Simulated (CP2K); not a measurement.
# Core excitations of carbonyl fluoride, part 3 of 3

Aim: the absorption lines of gas-phase carbonyl fluoride (C K and F K edges), atom by atom, and how they depend on functional, basis and the core-level correction.

CP2K 2026.2; core excitations of carbonyl fluoride by linear-response TDDFT with core-valence separation.

So far. Step 8 (Another functional, F K edge): Against PBEh(45%) in aug-cc-pVTZ, the leading line moves by -10.07 eV, to 673.02 eV; the strength of F3's goes from 0.0137 to 0.0110. The next line of F3 over the strength cut lies 1.27 eV higher, against 0.64. Step 9 (Another basis, C K edge): Against PBEh(45%) in aug-cc-pVTZ, the leading line moves by +0.06 eV, to 285.69 eV. The next line of C2 over the strength cut lies 4.18 eV higher, against 3.91.

### 10. Another basis, F K edge

Level of this step: core excitations by linear-response TDDFT with core-valence separation, all-electron GAPW, PBEh(45%) (CP2K).

Changed: basis from aug-cc-pVTZ to aug-pc-1.

The input, run.inp:

```
&GLOBAL
  PROJECT mol
  RUN_TYPE ENERGY
  PRINT_LEVEL LOW
  PREFERRED_DIAG_LIBRARY SCALAPACK
&END GLOBAL
&FORCE_EVAL
  &DFT
    BASIS_SET_FILE_NAME EMSL_BASIS_SETS
    POTENTIAL_FILE_NAME POTENTIAL
    AUTO_BASIS RI_XAS MEDIUM
    CHARGE 0
    &MGRID
      CUTOFF 300
      REL_CUTOFF 50
      NGRIDS 5
    &END MGRID
    &QS
      METHOD GAPW
    &END QS
    &POISSON
      PERIODIC NONE
      PSOLVER WAVELET
    &END POISSON
    &SCF
      SCF_GUESS ATOMIC
      EPS_SCF 1.0E-07
      MAX_SCF 60
    &END SCF
    &XC
      &XC_FUNCTIONAL
        &HYB_GGA_XC_PBEH
          _BETA 0.45
        &END HYB_GGA_XC_PBEH
      &END XC_FUNCTIONAL
      &HF
        FRACTION 0.45
        &MEMORY
          MAX_MEMORY 3000
        &END MEMORY
      &END HF
    &END XC
    &XAS_TDP
      &DONOR_STATES
        DEFINE_EXCITED BY_INDEX
        ATOM_LIST 3
        STATE_TYPES 1s
        N_SEARCH 4
        LOCALIZE
      &END DONOR_STATES
      TAMM_DANCOFF T
      N_EXCITED 30
      GRID F 150 200
      &KERNEL
        RI_REGION 3
        &XC_FUNCTIONAL
          &HYB_GGA_XC_PBEH
            _BETA 0.45
          &END HYB_GGA_XC_PBEH
        &END XC_FUNCTIONAL
        &EXACT_EXCHANGE
          FRACTION 0.45
        &END EXACT_EXCHANGE
      &END KERNEL
    &END XAS_TDP
    &LOCALIZE
    &END LOCALIZE
  &END DFT
  &SUBSYS
    &CELL
      ABC 10 10 10
      PERIODIC NONE
    &END CELL
    &TOPOLOGY
      &CENTER_COORDINATES
      &END CENTER_COORDINATES
    &END TOPOLOGY
    &COORD
      O    -0.190915    1.256660   -0.198002
      C    -0.014126    0.097342   -0.015525
      F     1.046076   -0.618361   -0.422345
      F    -0.841036   -0.735641    0.635873
    &END COORD
    &KIND O
      BASIS_SET aug-pc-1
      POTENTIAL ALL
    &END KIND
    &KIND C
      BASIS_SET aug-pc-1
      POTENTIAL ALL
    &END KIND
    &KIND F
      BASIS_SET aug-pc-1
      POTENTIAL ALL
    &END KIND
  &END SUBSYS
&END FORCE_EVAL
```

Launch:

```sh
$ OMP_NUM_THREADS=2 cp2k.psmp -i run.inp -o run.out
```

Numbers of over 12 decimals in the logs are rounded to 6 here.

The program printed:

```text
 [... SCF ...]
 Total energy:                                              -312.654670
 [...]
  # Start of calculations for donor state of type 1s for atom   3 of kind F
    The following localized MO(s) have been associated with the donor state(s)
    based on the overlap with the components of a minimal STO basis:
                                             Spin   MO index     overlap(sum)
                                                1          1          0.99797
    The next best overlap for spin 1 is 0.00000 for MO with index    1
    Mulliken population analysis retricted to the associated MO(s) yields:
                                                  Spin  MO index     charge
                                                     1         1      0.998
    Calculations done:
    First singlet XAS excitation energy (eV):                682.736158
  !===========================================================================!
  !     End of TDDFPT driven X-rays absorption spectroscopy calculations      !
  !===========================================================================!
 ENERGY| Total FORCE_EVAL ( QS ) energy [hartree]           -312.654670
```

The job ended after 20 s (2 threads of Arm Neoverse V1, shared host; peak memory 0.97 GiB; 34 s of CPU time).

Against PBEh(45%) in aug-cc-pVTZ, the leading line moves by -0.35 eV, to 682.74 eV. The next line of F3 over the strength cut lies 0.56 eV higher, against 0.64.

```csv
atom,energy (eV),states,"strength, one atom"
"F3 (bonded to C), 2 alike",682.74,1,0.0137
,683.30,1,0.0308
,686.05,1,0.0151
,686.80,1,0.0038
```

### 11. Another basis, C K edge

Changed: basis from aug-cc-pVTZ to 6-311G**.

The input, run.inp:

```
&GLOBAL
  PROJECT mol
  RUN_TYPE ENERGY
  PRINT_LEVEL LOW
  PREFERRED_DIAG_LIBRARY SCALAPACK
&END GLOBAL
&FORCE_EVAL
  &DFT
    BASIS_SET_FILE_NAME EMSL_BASIS_SETS
    POTENTIAL_FILE_NAME POTENTIAL
    AUTO_BASIS RI_XAS MEDIUM
    CHARGE 0
    &MGRID
      CUTOFF 300
      REL_CUTOFF 50
      NGRIDS 5
    &END MGRID
    &QS
      METHOD GAPW
    &END QS
    &POISSON
      PERIODIC NONE
      PSOLVER WAVELET
    &END POISSON
    &SCF
      SCF_GUESS ATOMIC
      EPS_SCF 1.0E-07
      MAX_SCF 60
    &END SCF
    &XC
      &XC_FUNCTIONAL
        &HYB_GGA_XC_PBEH
          _BETA 0.45
        &END HYB_GGA_XC_PBEH
      &END XC_FUNCTIONAL
      &HF
        FRACTION 0.45
        &MEMORY
          MAX_MEMORY 3000
        &END MEMORY
      &END HF
    &END XC
    &XAS_TDP
      &DONOR_STATES
        DEFINE_EXCITED BY_INDEX
        ATOM_LIST 2
        STATE_TYPES 1s
        N_SEARCH 4
        LOCALIZE
      &END DONOR_STATES
      TAMM_DANCOFF T
      N_EXCITED 30
      GRID C 150 200
      &KERNEL
        RI_REGION 3
        &XC_FUNCTIONAL
          &HYB_GGA_XC_PBEH
            _BETA 0.45
          &END HYB_GGA_XC_PBEH
        &END XC_FUNCTIONAL
        &EXACT_EXCHANGE
          FRACTION 0.45
        &END EXACT_EXCHANGE
      &END KERNEL
    &END XAS_TDP
    &LOCALIZE
    &END LOCALIZE
  &END DFT
  &SUBSYS
    &CELL
      ABC 10 10 10
      PERIODIC NONE
    &END CELL
    &TOPOLOGY
      &CENTER_COORDINATES
      &END CENTER_COORDINATES
    &END TOPOLOGY
    &COORD
      O    -0.190915    1.256660   -0.198002
      C    -0.014126    0.097342   -0.015525
      F     1.046076   -0.618361   -0.422345
      F    -0.841036   -0.735641    0.635873
    &END COORD
    &KIND O
      BASIS_SET 6-311G**
      POTENTIAL ALL
    &END KIND
    &KIND C
      BASIS_SET 6-311G**
      POTENTIAL ALL
    &END KIND
    &KIND F
      BASIS_SET 6-311G**
      POTENTIAL ALL
    &END KIND
  &END SUBSYS
&END FORCE_EVAL
```

The program printed:

```text
 [... SCF ...]
 Total energy:                                              -312.790366
 [...]
  # Start of calculations for donor state of type 1s for atom   2 of kind C
    The following localized MO(s) have been associated with the donor state(s)
    based on the overlap with the components of a minimal STO basis:
                                             Spin   MO index     overlap(sum)
                                                1          4          1.00047
    The next best overlap for spin 1 is 0.00000 for MO with index    1
    Mulliken population analysis retricted to the associated MO(s) yields:
                                                  Spin  MO index     charge
                                                     1         4      1.001
    Calculations done:
    First singlet XAS excitation energy (eV):                285.642839
  !===========================================================================!
  !     End of TDDFPT driven X-rays absorption spectroscopy calculations      !
  !===========================================================================!
 ENERGY| Total FORCE_EVAL ( QS ) energy [hartree]           -312.790366
```

Run time: 14 s. Hardware: 2 threads; peak memory 0.87 GiB.

Against PBEh(45%) in aug-cc-pVTZ, the leading line moves by +0.01 eV, to 285.64 eV. The next line of C2 over the strength cut lies 4.32 eV higher, against 3.91.

```csv
atom,energy (eV),states,"strength, one atom"
C2 (bonded to 2 F and O),285.64,1,0.0891
,289.96,1,0.0208
,292.45,1,0.1120
,297.02,1,0.0382
```

### 12. The C K edge level by level

| level | exact exchange (%) | C2 (eV) |
| --- | --- | --- |
| PBEh(45%) | 45 | 285.63 |
| BHandHLYP | 50 | 287.56 |
| PBEh(45%) + GW2X | 45 | 292.04 |

Leading lines.

### 13. The F K edge level by level

```
           level  exact exchange (%)  F3 (eV)
            PBE0                  25   673.02
       PBEh(45%)                  45   683.09
PBEh(45%) + GW2X                  45   687.54
```

Leading lines.

### 14. What came out

```yaml
c_1s_ionisation_energy_pbeh_45_gw2x: C2 299.88 eV
f_1s_ionisation_energy_pbeh_45_gw2x: F3 692.17 eV
c_k_edge_leading_lines_pbeh_45_gw2x: C2 292.04 eV
f_k_edge_leading_lines_pbeh_45_gw2x: F3 687.54 eV
```

At the C K edge the leading line of C2 moves from 285.6 eV (PBEh(45%)) to 287.6 eV (BHandHLYP); with GW2X it lies at 292.0 eV (PBEh(45%)). At the F K edge the leading line of F3 moves from 673.0 eV (PBE0) to 683.1 eV (PBEh(45%)); with GW2X it lies at 687.5 eV (PBEh(45%)). Lines are vertical, at one geometry, with no vibrational structure. GW2X ionisation energies and lines can be off by 1 to 2 eV either way, and a good line position may hide errors that cancel. These values hold no scalar relativity, about 0.1 eV for C 1s. Rydberg lines, and the discretised continuum above threshold, depend on the basis and the box.

[Banner, clock and machine lines of the logs are left out without a mark of their own.]

[Logs are printed without paths, hosts, clocks, repeated set-up lines and the standing remarks that a program may print on its own settings, such as how far it seeks lower states.]

[Hosts, paths, dates, database ids (printed as entryN), source tags and the programs' standing remarks are cut or masked in the printed files.]
